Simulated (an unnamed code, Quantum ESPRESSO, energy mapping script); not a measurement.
## Spin model of CrTe in the zinc-blende structure from collinear orders

Aim: the exchange couplings of CrTe in the zinc-blende structure from the energies of a few collinear orders, and the ordering temperature that they give.

Program: Quantum ESPRESSO 7.5. Level of theory: PBE with U = 3.85 eV on Cr d, ortho-atomic projectors; plane waves, U on orthogonalised atomic orbitals unless named otherwise, collinear spin, no spin–orbit coupling. Results are calculated unless marked as measured.

Report form: the programs' logs are mostly left out.

### Step 1. The starting structure

The structure is cubic, space group F-43m (No. 216). Conventional cell: a = 6.268 Å, b = 6.268 Å, c = 6.268 Å, α = 90.00°, β = 90.00°, γ = 90.00°. Cr has 4 Te at 2.71 Å nearest. Nearest to Te lie 4 Cr at 2.71 Å. zincblende prototype, lattice guessed from radii. Farther neighbours and most contacts between anions are not listed.

As a file:

```cif
data_structure
_symmetry_space_group_name_H-M 'F-43m'
_symmetry_Int_Tables_number 216
_cell_length_a 6.2680
_cell_length_b 6.2680
_cell_length_c 6.2680
_cell_angle_alpha 90.000
_cell_angle_beta 90.000
_cell_angle_gamma 90.000
_cell_volume 246.26
loop_
_atom_site_label
_atom_site_type_symbol
_atom_site_symmetry_multiplicity
_atom_site_Wyckoff_symbol
_atom_site_fract_x
_atom_site_fract_y
_atom_site_fract_z
_atom_site_occupancy
Cr1 Cr 4 a 0.00000 0.00000 0.00000 1
Te1 Te 4 d 0.25000 0.25000 0.75000 1
```

This cell was built for the study (zincblende prototype, lattice guessed from radii), not taken from an experiment; the compound need not form in this structure.

The cell was relaxed beforehand in the unnamed code under PBEsol with U = 3.68 eV on Cr d, ortho-atomic projectors, from parallel moments.

The U corrects the self-interaction that lets semilocal functionals spread d and f electrons too far. Its value here is typed, not computed. These runs use Quantum ESPRESSO.

### Step 2. Run 1 (parallel; cell A, 4 atoms)

Each cell gets its own parallel run on the same mesh, so that most of the mesh error cancels in the differences.

The potential files are PseudoDojo's for PBE; pw.x takes the functional from them.

File pw.in:

```
&control
  calculation = 'scf'
  prefix = 'pw'
  outdir = './tmp/'
  pseudo_dir = './pseudo/'
  verbosity = 'low'
/
&system
  ibrav = 0
  nat = 4
  ntyp = 2
  ecutwfc = 86
  ecutrho = 344
  nbnd = 46
  occupations = 'smearing'
  smearing = 'fd'
  degauss = 0.00367493
  nspin = 2
  starting_magnetization(1) = 0.2143
/
&electrons
  conv_thr = 1.0e-08
  electron_maxstep = 120
  mixing_beta = 0.3
  mixing_mode = 'plain'
/
ATOMIC_SPECIES
  Cr 51.9961 Cr.upf
  Te 127.6000 Te.upf
CELL_PARAMETERS angstrom
  0.00000000 -3.13401183 -3.13401183
  -3.13401183 0.00000000 -3.13401183
  3.13401183 3.13401183 -6.26802366
ATOMIC_POSITIONS crystal
  Cr 0.50000000 0.50000000 0.50000000
  Cr 0.00000000 0.00000000 0.00000000
  Te 0.12500000 0.12500000 0.62500000
  Te 0.62500000 0.62500000 0.12500000
K_POINTS automatic
  8 8 8 0 0 0
HUBBARD {ortho-atomic}
U Cr-3d 3.85
```

Command:

```
$ OMP_NUM_THREADS=1 mpirun -n 8 pw.x -nk 8 -in pw.in > pw.out
```

The job ended after 3.3 min (8 MPI ranks of Arm Neoverse V2, shared host; peak memory 2.4 GiB).

Spin moment in the sphere by atom:

```tsv
atom	spin moment in the sphere (μB)
Cr1	3.92
Cr2	3.92
Te3	-0.30
Te4	-0.30
```

The run ends ferromagnetic.

### Step 3. Compensated +− start in cell A (4 atoms)

This order reverses 6 of the 12 neighbours at 4.43 Å and 6 of the 6 neighbours at 6.27 Å, counted for an average magnetic atom.

Edit pw.in of step 2 so:

```diff
@@ -10,6 +10,6 @@
   nat = 4
-  ntyp = 2
+  ntyp = 3
   ecutwfc = 86
   ecutrho = 344
-  nbnd = 46
+  nbnd = 42
   occupations = 'smearing'
@@ -19,2 +19,3 @@
   starting_magnetization(1) = 0.2143
+  starting_magnetization(2) = -0.2143
 /
@@ -27,3 +28,4 @@
 ATOMIC_SPECIES
-  Cr 51.9961 Cr.upf
+  Cr1 51.9961 Cr.upf
+  Cr2 51.9961 Cr.upf
   Te 127.6000 Te.upf
@@ -34,4 +36,4 @@
 ATOMIC_POSITIONS crystal
-  Cr 0.50000000 0.50000000 0.50000000
-  Cr 0.00000000 0.00000000 0.00000000
+  Cr1 0.50000000 0.50000000 0.50000000
+  Cr2 0.00000000 0.00000000 0.00000000
   Te 0.12500000 0.12500000 0.62500000
@@ -41,2 +43,3 @@
 HUBBARD {ortho-atomic}
-U Cr-3d 3.85
+U Cr1-3d 3.85
+U Cr2-3d 3.85
```

Elapsed: 3 min, on 8 MPI ranks; peak memory 2.3 GiB; 24 min of CPU time.

Spin moment in the sphere by atom:

```tsv
atom	spin moment in the sphere (μB)
Cr1	3.91
Cr2	-3.91
Te3	-0.19
Te4	0.19
```

The run ends antiferromagnetic, 229.84 meV a magnetic atom above the parallel order of its cell (energies taken at zero occupation width, not the printed F).

### Step 4. Parallel start in cell B (4 atoms)

The parallel order again, as the reference for this cell.

This run holds the same structure in another cell (c 7.677 → 6.268 Å, α 73.2 → 90.0°, β 73.2 → 90.0°, γ 60.0 → 90.0°).

File pw.in:

```
&control
  calculation = 'scf'
  prefix = 'pw'
  outdir = './tmp/'
  pseudo_dir = './pseudo/'
  verbosity = 'low'
/
&system
  ibrav = 0
  nat = 4
  ntyp = 2
  ecutwfc = 86
  ecutrho = 344
  nbnd = 46
  occupations = 'smearing'
  smearing = 'fd'
  degauss = 0.00367493
  nspin = 2
  starting_magnetization(1) = 0.2143
/
&electrons
  conv_thr = 1.0e-08
  electron_maxstep = 120
  mixing_beta = 0.3
  mixing_mode = 'plain'
/
ATOMIC_SPECIES
  Cr 51.9961 Cr.upf
  Te 127.6000 Te.upf
CELL_PARAMETERS angstrom
  0.00000000 -3.13401183 -3.13401183
  0.00000000 3.13401183 -3.13401183
  6.26802366 0.00000000 0.00000000
ATOMIC_POSITIONS crystal
  Cr 0.50000000 0.50000000 0.50000000
  Cr 0.00000000 0.00000000 0.00000000
  Te 0.00000000 0.50000000 0.75000000
  Te 0.50000000 0.00000000 0.25000000
K_POINTS automatic
  7 7 5 0 0 0
HUBBARD {ortho-atomic}
U Cr-3d 3.85
```

It took 76 s on 8 MPI ranks; peak memory 1.7 GiB.

The run ends ferromagnetic. For each magnetic atom its energy differs from the parallel run of the first cell by -0.54 meV, an error that one common reference would have brought in.

### Step 5. Compensated +− start in cell B (4 atoms)

This order reverses 8 of the 12 neighbours at 4.43 Å and 0 of the 6 neighbours at 6.27 Å, counted for an average magnetic atom.

Edit pw.in of step 4 so:

```diff
@@ -10,6 +10,6 @@
   nat = 4
-  ntyp = 2
+  ntyp = 3
   ecutwfc = 86
   ecutrho = 344
-  nbnd = 46
+  nbnd = 42
   occupations = 'smearing'
@@ -19,2 +19,3 @@
   starting_magnetization(1) = 0.2143
+  starting_magnetization(2) = -0.2143
 /
@@ -27,3 +28,4 @@
 ATOMIC_SPECIES
-  Cr 51.9961 Cr.upf
+  Cr1 51.9961 Cr.upf
+  Cr2 51.9961 Cr.upf
   Te 127.6000 Te.upf
@@ -34,4 +36,4 @@
 ATOMIC_POSITIONS crystal
-  Cr 0.50000000 0.50000000 0.50000000
-  Cr 0.00000000 0.00000000 0.00000000
+  Cr1 0.50000000 0.50000000 0.50000000
+  Cr2 0.00000000 0.00000000 0.00000000
   Te 0.00000000 0.50000000 0.75000000
@@ -41,2 +43,3 @@
 HUBBARD {ortho-atomic}
-U Cr-3d 3.85
+U Cr1-3d 3.85
+U Cr2-3d 3.85
```

It took 73 s on 8 MPI ranks; peak memory 1.7 GiB; 9.7 min of CPU time.

The run ends antiferromagnetic, 312.14 meV a magnetic atom above the parallel order of its cell (energies taken at zero occupation width, not the printed F).

### Step 6. Parallel start in cell C (6 atoms)

File pw.in:

```
&control
  calculation = 'scf'
  prefix = 'pw'
  outdir = './tmp/'
  pseudo_dir = './pseudo/'
  verbosity = 'low'
/
&system
  ibrav = 0
  nat = 6
  ntyp = 2
  ecutwfc = 86
  ecutrho = 344
  nbnd = 66
  occupations = 'smearing'
  smearing = 'fd'
  degauss = 0.00367493
  nspin = 2
  starting_magnetization(1) = 0.2143
/
&electrons
  conv_thr = 1.5e-08
  electron_maxstep = 120
  mixing_beta = 0.3
  mixing_mode = 'plain'
/
ATOMIC_SPECIES
  Cr 51.9961 Cr.upf
  Te 127.6000 Te.upf
CELL_PARAMETERS angstrom
  0.00000000 3.13401183 3.13401183
  -3.13401183 0.00000000 -3.13401183
  -6.26802366 -6.26802366 6.26802366
ATOMIC_POSITIONS crystal
  Cr 0.00000000 0.00000000 0.00000000
  Cr 0.33333333 0.66666667 0.66666667
  Cr 0.66666667 0.33333333 0.33333333
  Te 0.33333333 0.66666667 0.91666667
  Te 0.66666667 0.33333333 0.58333333
  Te 0.00000000 0.00000000 0.25000000
K_POINTS automatic
  8 8 3 0 0 0
HUBBARD {ortho-atomic}
U Cr-3d 3.85
```

The job ended after 3.3 min (8 MPI ranks; peak memory 3 GiB).

The run ends ferromagnetic. For each magnetic atom its energy differs from the parallel run of the first cell by 2.69 meV, an error that one common reference would have brought in.

### Step 7. Run 6 (uncompensated ++−; cell C, 6 atoms)

This order reverses 4 of the 12 neighbours at 4.43 Å and 4 of the 6 neighbours at 6.27 Å, counted for an average magnetic atom.

Edit pw.in of step 6 so:

```diff
@@ -10,6 +10,6 @@
   nat = 6
-  ntyp = 2
+  ntyp = 3
   ecutwfc = 86
   ecutrho = 344
-  nbnd = 66
+  nbnd = 63
   occupations = 'smearing'
@@ -19,2 +19,3 @@
   starting_magnetization(1) = 0.2143
+  starting_magnetization(2) = -0.2143
 /
@@ -27,3 +28,4 @@
 ATOMIC_SPECIES
-  Cr 51.9961 Cr.upf
+  Cr1 51.9961 Cr.upf
+  Cr2 51.9961 Cr.upf
   Te 127.6000 Te.upf
@@ -34,5 +36,5 @@
 ATOMIC_POSITIONS crystal
-  Cr 0.00000000 0.00000000 0.00000000
-  Cr 0.33333333 0.66666667 0.66666667
-  Cr 0.66666667 0.33333333 0.33333333
+  Cr1 0.00000000 0.00000000 0.00000000
+  Cr1 0.33333333 0.66666667 0.66666667
+  Cr2 0.66666667 0.33333333 0.33333333
   Te 0.33333333 0.66666667 0.91666667
@@ -43,2 +45,3 @@
 HUBBARD {ortho-atomic}
-U Cr-3d 3.85
+U Cr1-3d 3.85
+U Cr2-3d 3.85
```

Elapsed: 3.3 min, on 8 MPI ranks; peak memory 2.9 GiB; 26 min of CPU time.

The run ends ferrimagnetic, 138.61 meV a magnetic atom above the parallel order of its cell (energies taken at zero occupation width, not the printed F).

### Step 8. Mapping onto a Heisenberg model

Each energy difference is a sum of couplings weighted by the pairs that the order reverses. A few near shells are fitted to the differences by least squares. Energies are those extrapolated to zero occupation width, not the free energies F.

The orders side by side; each is measured from the parallel order in the same cell and on the same mesh:

```tsv
order	atoms	energy (meV a magnetic atom)	moments (μB)	moments kept as typed	opposed neighbours at 4.43, 6.27 Å
parallel in cell A	4	0.00	3.92	yes	0, 0
compensated +− in cell A	4	229.84	3.91	yes	6, 6
parallel in cell B	4	0.00	3.92	yes	0, 0
compensated +− in cell B	4	312.14	3.91	yes	8, 0
parallel in cell C	6	0.00	3.92	yes	0, 0
uncompensated ++− in cell C	6	138.61	3.91 to 3.93	yes	4, 4
```

Couplings from the energies, with E = −Σ J e·e over ordered pairs:

```tsv
pair	distance (Å)	neighbours	J (meV)
Cr–Cr	4.43	12	19.5
Cr–Cr	6.27	6	-0.918
```

Adding the shell at 7.68 Å gives 23, -0.36 and -1.8 meV and a mean-field temperature of 1795 K, an exact solve that tests nothing.

In mean field these couplings order at 1769 K, at q = 0 (the pattern repeats with the chemical cell).

### Step 9. Ordering temperature by Monte Carlo

Mean field ignores fluctuations and overstates the ordering temperature, so the model is also sampled. The heat capacity peaks where order sets in.

Classical unit spins with these couplings on 10×10×10 copies of a cell that holds the lowest order (1000 spins), heat-bath sweeps, cooled from random directions, 904 sweeps to settle and 2712 measured at each temperature, averaged over 8 runs.

```tsv
T (K)	order along the lowest pattern	net moment	heat capacity (k_B a spin)
212	0.95	0.95	1.04
363	0.91	0.91	1.06
589	0.84	0.84	1.18
740	0.79	0.79	1.23
890	0.73	0.73	1.35
1116	0.61	0.61	1.65
1267	0.49	0.49	2.03
1343	0.40	0.40	2.41
1418	0.28	0.28	2.09
1569	0.12	0.12	0.71
1795	0.08	0.08	0.36
1945	0.07	0.07	0.27
```

The smoothed heat capacity peaks at 1331 K.

### Step 10. Against another level

The first set of orders, under PBE+U (3.85 eV), QE, GBRV, took 41 min of CPU time summed over its finished orders (seed run apart), these 2 h.

```tsv
quantity	this set	first set
J at 4.43 Å, meV	19.5	18.5
J at 6.27 Å, meV	-0.918	-0.830
ordering temperature, mean field, K	1769	1678
heat-capacity peak, Monte Carlo, K	1331	1260
```

The coupling that led in the first set goes from 18.5 to 19.5 meV.

### Step 11. Results

```
lowest order tried                    : parallel
largest fitted value, Cr–Cr at 4.43 Å : 19.5 meV
ordering temperature, mean field      : 1769 K
heat-capacity peak, Monte Carlo       : 1331 K
```

Of the orders tried, CrTe in the zinc-blende structure prefers parallel moments under PBE+U (3.85 eV), QE, PseudoDojo, and the heat capacity of the fitted model peaks near 1331 K (Monte Carlo, classical spins). The coupling at 4.43 Å is 1.1 times that of the first set, at 3.0 times the CPU time. The largest fitted coupling is the Cr–Cr pair at 4.43 Å, ferromagnetic at 20 meV, across a ligand at about 109°. The orders also reverse pairs at 7.68 and 8.86 Å, which are not fitted, so the fitted values hold their part too. With 3 differences for 2 couplings the fit misses by 10 meV at most, a small part of the spread. In the fitted orders moments change by up to 0.34 % against the parallel run of the same cell, so their size stays put. Every order is gapless on its mesh at this level. In a metal exchange reaches farther, and a short model of fixed moments is less apt. Monte Carlo puts the peak at 0.75 of the mean-field temperature, since mean field leaves out fluctuations. In tests on simple cubic and body-centred models such peaks lay 5 to 6 % under the bulk value. The parallel order holds 4 μB a magnetic atom, spin 2; the common factor (S+1)/S would raise the classical 1331 K to 1996 K, a correction that often overshoots. The cell was built from a prototype and relaxed; a distortion that needs a larger cell, or another structure that the compound may prefer, is not captured.

[Logs and program files are shortened in this print: banners, set-up blocks, solver, clock and traceback lines can be left out without a mark of their own.]

[Logs are printed without paths, hosts, clocks, repeated set-up lines and the standing remarks that a program may print on its own settings, such as how far it seeks lower states.]

[Hosts, paths, dates, database ids (printed as entryN), source tags and the programs' standing remarks are cut or masked in the printed files.]

[Where a cell is said to come from a database of computed structures, the database is the Materials Project.]
